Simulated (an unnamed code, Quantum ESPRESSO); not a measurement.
**GaSb (001), zinc blende: a film clamped to its substrate**

A thin film takes the in-plane lattice of its substrate and is free along the normal. How do the free axis and the stress follow the misfit? The strained cell has c along the film normal; unstrained it is a = 4.3234 Å, b = 4.3234 Å, c = 6.1143 Å, α = 90.00°, β = 90.00°, γ = 90.00°, with 4 atoms.

Calculated with Quantum ESPRESSO 7.5, PBEsol, PseudoDojo 0.4.1 norm-conserving potentials, cutoff 1170 eV, Fermi–Dirac smearing 0.02 eV, k-mesh 7×7×5, no spin polarisation, no spin-orbit coupling.

Relaxed positions at 0 %:

```csv
atom,x,y,z
Sb,0.5000,0.0000,0.7500
Sb,0.0000,0.5000,0.2500
Ga,0.0000,0.0000,0.0000
Ga,0.5000,0.5000,0.5000
```

```
ε∥ (%)   a (Å)   c (Å)  ε⊥ (%)  σ (GPa, tension positive)
    −3  4.1937  6.2683   2.520                      −2.92
    −2  4.2370  6.2150   1.647                      −1.90
    −1  4.2802  6.1621   0.782                      −0.95
     0  4.3234  6.1097  −0.074                      −0.08
     1  4.3667  6.0510  −1.035                       0.69
     3  4.4531  5.9356  −2.922                       2.14
```

**Question.** A film of this kind shows the reflection with d = c/4 at 2θ = 61.871° (Cu Kα1, λ = 1.5406 Å). What are its in-plane strain and stress?

Least squares with y = y0 + y1 ε + y2 ε² (ε in %) gives ε⊥ = −0.103 + (−0.9056) ε + (−0.0114) ε² and σ = −0.09 + (0.841) ε + (−0.033) ε² GPa. The linear terms put the ratio of free to applied strain at −0.906 and the biaxial modulus at 84 GPa.

Bragg's law gives c = 4λ/(2 sin θ) = 5.9937 Å, so ε⊥ = −1.972 %. Solving the quadratic for the root near zero gives ε∥ = 2.01 % and σ = 1.47 GPa. The run was made at +2 % and its stress is 1.44 GPa.

For a cubic crystal strained in (001), ε⊥/ε∥ = −R with R = 2C12/C11, the modulus is C11 + C12 − 2C12²/C11 = C11(1 + R/2 − R²/2), so C11 = 81 GPa and C12 = 37 GPa.

The negative ε² term means that the crystal stiffens in compression and softens in tension.

The same fit over all rows at other levels or in other programs gives the strain ratio = −0.899 with PBEsol (Quantum ESPRESSO, GBRV), −0.913 with LDA (Quantum ESPRESSO, GBRV) and −0.905 with PBEsol (unnamed code).

Wall times in the study that this comes from, which may hold more runs than are used here (GaSb), on shared hosts:

| program | run | level | atoms | k-mesh | cutoff | hardware | runs | wall time |
| --- | --- | --- | --- | --- | --- | --- | --- | --- |
| unnamed code | cell relaxation | PBEsol | 2 | 8×8×8 | 600 eV | 8 threads of Arm Neoverse V1 | 1 | 3.9 s |
| unnamed code | cell relaxation | PBEsol | 4 | 7×7×5 | 600 eV | 8 threads of Arm Neoverse V1 | 1 | 9.4 s |
| unnamed code | cell relaxation and bands | PBEsol | 4 | 7×7×5 | 600 eV | 8 threads of Arm Neoverse V1 | 6 | 15 to 17 s each |

[Logs are printed without paths, hosts, clocks, repeated set-up lines and the standing remarks that a program may print on its own settings, such as how far it seeks lower states.]
